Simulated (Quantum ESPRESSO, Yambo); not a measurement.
# A GW chain in Yambo: WSeS (2H monolayer (Janus)), part 3 of 3

How does a plane-wave GW calculation on WSeS (2H monolayer (Janus)) run from the first input to the gap?

Quantum ESPRESSO 7.5 and Yambo 5.3.0; PBE and many-body steps on it, plane waves. Known limits of the many-body steps: not at the basis limit; no spin-orbit coupling.

So far. Step 3 (Bands along the symmetry lines): The gap is 1.695 eV, as in the run before at this level. Step 4 (Empty states on the mesh, 6×6×1 mesh, 90 bands): On this mesh the gap is 1.695 eV.

## (6) Screening and self-energy, 6×6×1 mesh, 90 bands, screening to 108.8 eV

Now the one-shot GW correction: screening in the RPA, then the self-energy of the levels asked for.

This step: G0W0 on PBE, plane waves, norm-conserving pseudopotentials.

Contents of gw1.in:

```
HF_and_locXC
gw0
dyson
ppa
em1d
rim_cut
rim_w
RandQpts= 3000000
RandGvec= 100 RL
CUTGeo= "slab z"
RandGvecW= 9 RL
EXXRLvcs= 104 Ry
VXCRLvcs= 416 Ry
Chimod= "HARTREE"
% BndsRnXp
 1 | 90 |
%
NGsBlkXp= 8 Ry
% LongDrXp
 1 | 1 | 0 |
%
% GbndRnge
 1 | 90 |
%
DysSolver= "n"
ExtendOut
PPAPntXp= 27.21138 eV
% QPkrange
 7 | 7 | 21 | 24 |
 1 | 1 | 21 | 24 |
%
```

On the command line:

```bash
> OMP_NUM_THREADS=2 mpirun -n 2 yambo -F gw1.in -J gw1 -C gw1 > gw1.log
```

What it wrote:

```text
 Yambo, version 5.3.0

 [02] CORE Variables Setup
 =========================

  [... cell, symmetries and grids as in the set-up ...]

  [02.05] Energies & Occupations
  ==============================

  [X] === General ===
  [X] Electronic Temperature                        :  0.000000  0.000000 [eV K]
  [X] Bosonic    Temperature                        :  0.000000  0.000000 [eV K]
  [X] Finite Temperature mode                       : no
  [X] El. density                                   :  0.30012E+24 [cm-3]
  [X] Fermi Level                                   :  1.528899 [eV]

  [X] === Gaps and Widths ===
  [X] Conduction Band Min                           :  1.695344 [eV]
  [X] Valence Band Max                              :  0.000000 [eV]
  [X] Filled Bands                                  :  22
  [X] Empty Bands                                   :   23   90
  [X] Direct Gap                                    :  1.695344 [eV]
  [X] Direct Gap localized at k                     :   7
  [X] Indirect Gap                                  :  1.695344 [eV]
  [X] Indirect Gap between kpts                     :   7   7
  [X] Last valence band width                       :  1.114245 [eV]
  [X] 1st conduction band width                     :  1.200663 [eV]

 [03] Transferred momenta grid and indexing
 ==========================================

 IBZ Q-points                                      :   7
 BZ  Q-points                                      :   36

 K/Q-points units:
 rlu = crystal or reduced units; cc = cartesian coordinates; iku = interal k-units

 Q [1]          [rlu]:  0.000000  0.000000  0.000000
 Q [2]          [rlu]:  0.29565E-16  0.16667       0.0000
 Q [3]          [rlu]:  0.59129E-16  0.33333       0.0000
 Q [4]          [rlu]: -0.88694E-16 -0.50000       0.0000
 Q [5]          [rlu]:  0.166667  0.166667  0.000000
 Q [6]          [rlu]:  0.166667  0.333333  0.000000
 Q [7]          [rlu]:  0.333333  0.333333  0.000000

 [04] Coloumb potential Random Integration (RIM)
 ===============================================

 Performing RIM of v_slab

  [04.01] RIM initialization
  ==========================

  * Diagonal components only detected *

  8 x (sBL volume)        :  0.055716 [a.u.]
  sBZ random points       :  3000000
  Points outside the sBZ  :  24001124
  RL volume               :  0.250720 [a.u.]
  Integrated volume       :  0.250708 [a.u.]

  [04.02] RIM integrals
  =====================

  Gamma point sphere radius             :  0.046191 [a.u.]
  Points outside the sphere             :  2398760
  [Int_sBZ(q=0) 1/q^2]*(Vol_sBZ)^(-1/3) =:  7.607693
                                 should be <:  7.795600

  Summary of Coulomb integrals for non-metallic bands |Q|[au] RIM/Bare

  Q [1] 0.100000E-4 0.975896 * Q [2] 0.196720 1.060797
  Q [5] 0.340728 1.039449 * Q [3] 0.393439 1.031838
  Q [6] 0.520471 1.019524 * Q [4] 0.590159 1.015691
  Q [7] 0.681456 1.011505
  Non-periodic chartesian directions : none
  Optical renormalization            :  30.23562 [au]
  Polarizability dimension           : length

 [05] Coloumb potential CutOffslab
 =================================

 Cut directionsZ
 Slab Cutoff:Z
 Symmetry test passed : yes

 [06] Dipoles
 ============

  [06.01] Setup: observables and procedures
  =========================================

  [WARNING] [x,Vnl] slows the Dipoles computation. To neglect it rename the ns.kb_pp file

 [07] Dynamic Dielectric Matrix (PPA)
 ====================================

 [WR./gw1//ndb.pp]---------------------------------------------------------------
  Brillouin Zone Q/K grids (IBZ/BZ)                :    7   36    7   36
  RL vectors                                       :  21345 [WF]
  Coulomb cutoff potential                         : slab z
  Electronic Temperature                           :  0.000000 [K]
  Bosonic    Temperature                           :  0.000000 [K]
  PPA    diel. fun.  energies                      : Perdew, Burke & Ernzerhof(X)+Perdew, Burke & Ernzerhof(C)
  wavefunctions                                    : Perdew, Burke & Ernzerhof(X)+Perdew, Burke & Ernzerhof(C)
  Global Gauge                                     : length
  X matrix size                                    :   393
  X band range                                     :    1   90
  X e/h energy range                               : -1.000000 -1.000000 [eV]
  X Time ordering                                  : R
  X Hxc Kernel                                     : HARTREE
  X Drude frequency                                :  0.000000  0.000000
  X poles                                          :  100.0000 [o/o]
  RL vectors in the sum                            :  21345
  [r,Vnl] included                                 : yes
  Field direction                                  :  0.707107E-5  0.707107E-5   0.00000
  BZ energy Double Grid                            : no
  BZ energy DbGd points                            : 0
  BZ Q point size factor                           : -1.000000
  X Optical Averaged directions                    : none

 [08] Local Exchange-Correlation + Non-Local Fock
 ================================================

 [VXC] Plane waves :  141497
 [EXS] Plane waves :  17607

 QP @ state[ 1 ] K range:  1  1
 QP @ state[ 1 ] b range:  21  24
 QP @ state[ 2 ] K range:   7   7
 QP @ state[ 2 ] b range:  21  24

 [xc] Functional : Perdew, Burke & Ernzerhof(X)+Perdew, Burke & Ernzerhof(C)
 [xc] LIBXC used to calculate xc functional
  PP Number of Atomic Species                      :  3
  NLCC RL compoments                               :  141497
  PP Number of Atomic Species                      :  3
  NLCC RL compoments                               :  141497

 [xc] E_xc :  -35.18226 [Ha]
      E_xc :  -70.36452 [Ry]

  Local XC kind (lXC) : Perdew, Burke & Ernzerhof(X)+Perdew, Burke & Ernzerhof(C)
  Non-Local XC kind (nlXC) : Hartree-Fock

  Corrections @ K [1] :  [eV]
 <21|nlXC|21> = -17.33795  0.54853E-17 <21|lXC|21> = -15.91980  0.18882E-15
 <22|nlXC|22> = -15.21221  0.76804E-17 <22|lXC|22> = -14.41356 -0.18882E-15
 <23|nlXC|23> = -10.69968  0.23148E-17 <23|lXC|23> = -15.24583 -0.59005E-17
 <24|nlXC|24> = -10.69968 -0.58529E-17 <24|lXC|24> = -15.24583  0.000000

  Corrections @ K [7] :  [eV]
 <21|nlXC|21> = -17.50653 -0.12547E-16 <21|lXC|21> = -14.55848 -0.94408E-16
 <22|nlXC|22> = -15.59213  0.88869E-18 <22|lXC|22> = -15.22372  0.47204E-16
 <23|nlXC|23> = -11.97201  0.28407E-17 <23|lXC|23> = -16.25809 -0.37763E-15
 <24|nlXC|24> = -9.576444 -0.12197E-17 <24|lXC|24> = -14.44166  0.000000

  [08.01] Hartree-Fock occupations report
  =======================================

  [Hartree-Fock] === General ===
  [Hartree-Fock] Electronic Temperature             :  0.000000  0.000000 [eV K]
  [Hartree-Fock] Bosonic    Temperature             :  0.000000  0.000000 [eV K]
  [Hartree-Fock] Finite Temperature mode            : no
  [Hartree-Fock] El. density                        :  0.30012E+24 [cm-3]
  [Hartree-Fock] Fermi Level                        :  1.528899 [eV]

  [Hartree-Fock] === Gaps and Widths ===
  [Hartree-Fock] Conduction Band Min                :  1.816493 [eV]
  [Hartree-Fock] Valence Band Max                   : -0.345682 [eV]
  [Hartree-Fock] Filled Bands                       :  22
  [Hartree-Fock] Empty Bands                        :   23   90
  [Hartree-Fock] Direct Gap                         :  2.518094 [eV]
  [Hartree-Fock] Direct Gap localized at k          :   5
  [Hartree-Fock] Indirect Gap                       :  2.162175 [eV]
  [Hartree-Fock] Indirect Gap between kpts          :   2   5
  [Hartree-Fock] Last valence band width            :  0.768563 [eV]
  [Hartree-Fock] 1st conduction band width          :  5.625663 [eV]

 [09] Dyson equation: Newton solver
 ==================================

  [09.01] RIM-W interpolation
  ===========================

  [WARNING] RIM-W works only for 2D semiconductors with slab cutoff
  Found compatible q grid: 2D
  q_min[ 1 ]:  0.16667      0.26111E-11   0.0000     [rlu]
   0.166667  0.083333  0.000000 [iku]
  q_min[ 2 ]:  0.29565E-16  0.16667       0.0000     [rlu]
   0.11833E-10  0.16667       0.0000     [iku]
  G-vectors :   9
  G-vectors loaded:   63
  Number of interpolated frequencies:  2

  Evaluating coefficients q = 0
  Evaluating coefficients q = 0

  [09.02] RIM-W integrals
  =======================

  8 x (sBL volume)        :  0.055716 [a.u.]
  sBZ random points       :  3000000
  Points outside the sBZ  :  24001124
  RL volume               :  0.250720 [a.u.]
  Integrated volume       :  0.250708 [a.u.]

  [09.03] RIM integrals
  =====================

  Comparison between head Wc = W - v averages: < Wc > [au] RIM-W/RIM

   < -Wc [Q = 1] > 0.416388E-1 0.602875E-4 * < -Wc [Q = 2] > 0.005376 0.005168
   < -Wc [Q = 3] > 0.939085E-3 0.920598E-3 * < -Wc [Q = 4] > 0.317093E-3 0.313717E-3
   < -Wc [Q = 5] > 0.001368 0.001334 * < -Wc [Q = 6] > 0.447822E-3 0.442698E-3
   < -Wc [Q = 7] > 0.213524E-3 0.212090E-3

  Comparison between head Wc = W - v averages: < Wc > [au] RIM-W/RIM

   < -Wc [G = 1,G`=0] > 0.416388E-1 0.602875E-4 * < -Wc [G = 2,G`=0] >-0.002781 0.000000
   < -Wc [G = 3,G`=0] >-0.002781 0.000000 * < -Wc [G = 4,G`=0] > 0.224876E-4  0.00000
   < -Wc [G = 5,G`=0] > 0.224856E-4  0.00000 * < -Wc [G = 6,G`=0] > 0.170419E-3  0.00000
   < -Wc [G = 7,G`=0] > 0.170419E-3  0.00000 * < -Wc [G = 8,G`=0] >-0.321398E-4  0.00000
   < -Wc [G = 9,G`=0] >-0.321393E-4  0.00000

 [10] G0W0 (W PPA)
 =================

 [  GW  ] Bands range     :    1   90
 [GW/PPA] G damping       :  0.100000 [eV]

 QP @ state[ 1 ] K range:  1  1
 QP @ state[ 1 ] b range:  21  24
 QP @ state[ 2 ] K range:   7   7
 QP @ state[ 2 ] b range:  21  24

  Sc/G bands                                       :    1   90
  Sc/G damping                                     :  0.100000 ev
  Sc bands terminator                              : no
  Sx RL components                                 :  17607

  QP @ state[ 1 ] K range                          :  1  1
  QP @ state[ 1 ] b range                          :  21  24
  QP @ state[ 2 ] K range                          :   7   7
  QP @ state[ 2 ] b range                          :  21  24
  GF energies kind                                 : Perdew, Burke & Ernzerhof(X)+Perdew, Burke & Ernzerhof(C)
  GF WF`s kind                                     : Perdew, Burke & Ernzerhof(X)+Perdew, Burke & Ernzerhof(C)
  Xs energies kind                                 : Perdew, Burke & Ernzerhof(X)+Perdew, Burke & Ernzerhof(C)
  Xs WF`s kind                                     : Perdew, Burke & Ernzerhof(X)+Perdew, Burke & Ernzerhof(C)

 [14] Game Over & Game summary
```

Numbers from this step:

- G0W0 gap on the points computed: 2.668 eV
- starting gap on the mesh: 1.695 eV
- k of the valence top: 0.3333, 0.3333, 0
- k of the conduction bottom: 0.3333, 0.3333, 0
- least direct G0W0 gap on the computed points: 2.668 eV
- Z at the valence top: 0.7540
- Z at the conduction bottom: 0.7509

The gap on the mesh goes from 1.70 eV to 2.67 eV, a correction of +0.97 eV.

Limits: finite bands, cutoff and mesh; no spin-orbit coupling. v1 is the top filled band, c1 the lowest empty one. Levels before and after the correction, in eV, zero at the valence-band top of each column:

|  | conduction bottom | valence top |
| --- | --- | --- |
| Kohn-Sham | 1.70 | 0.00 |
| G0W0 | 2.67 | 0.00 |

|  | level | energy (eV) |
| --- | --- | --- |
| Kohn-Sham | (0.333 0.333 0) v2 | -2.315 |
| Kohn-Sham | (0.333 0.333 0) v1 | 0.000 |
| Kohn-Sham | (0.333 0.333 0) c1 | 1.695 |
| Kohn-Sham | (0.333 0.333 0) c2 | 3.098 |
| G0W0 | (0.333 0.333 0) v2 | -2.829 |
| G0W0 | (0.333 0.333 0) v1 | 0.000 |
| G0W0 | (0.333 0.333 0) c1 | 2.668 |
| G0W0 | (0.333 0.333 0) c2 | 3.983 |

## (7) Where the time went

Times are wall times on the hardware named with each run, good to a factor of about two.

| step | time | memory (GiB) |
| --- | --- | --- |
| ground state | 37 s | 0.8 |
| bands along the symmetry lines | 14 s | 0.56 |
| empty states on the mesh | 24 s | 0.93 |

## (8) Outcome

```json
{"PBE gap": "1.70 eV, direct", "G0W0 gap on the mesh": "2.67 eV", "GW settings": "6×6×1 mesh, 90 bands, screening to 108.8 eV, Godby-Needs plasmon pole", "known limits": "not at the basis limit; no spin-orbit coupling"}
```

**Reading.** G0W0 moves the gap on the mesh from 1.70 eV to 2.67 eV (+0.97 eV), with Z of 0.75 and 0.75 at the edges. Only 2 of the mesh's irreducible points were corrected, so a valley elsewhere could overtake. The dearest step here is «screening and self-energy». Against experiment, by G0W0@PBE: the direct gap of 2.67 eV lies +0.83 eV from the measured 1.84 eV (exciton, 300 K, 2024). An exciton line or allowed optical edge lies below the quasiparticle gap by the binding energy; a forbidden edge can push the onset above it. The computed sheet is free-standing; a substrate or cover screens it further and lowers both gap and binding, while the exciton line moves little. The calculation has static nuclei and no excitons; a measured gap holds zero-point and thermal motion, which mostly lowers it. A miss this large is more than these effects usually give: the weak screening of a free sheet binds excitons tightly, and optical edges lie far under the quasiparticle gap. With atoms this heavy the missing spin-orbit coupling can matter too. Bands and cutoff are finite, so the gap is not at the basis limit. The miss can reach some tenths of an eV and take either sign; the mesh is an error of its own. In the G0W0 run levels were corrected at 2 k points alone, so a gap called «on the mesh» is the least over those, and an edge elsewhere would be missed.

[Paths, hosts, dates, memory and timing lines, banners, echoed tables and standing remarks are left out of the program output.]

[Logs are printed without paths, hosts, clocks, repeated set-up lines and the standing remarks that a program may print on its own settings, such as how far it seeks lower states.]

[Runs of the session that timed out or met a known fault of the program may be left out.]

[Hosts, paths, dates, database ids (printed as entryN), source tags and the programs' standing remarks are cut or masked in the printed files.]
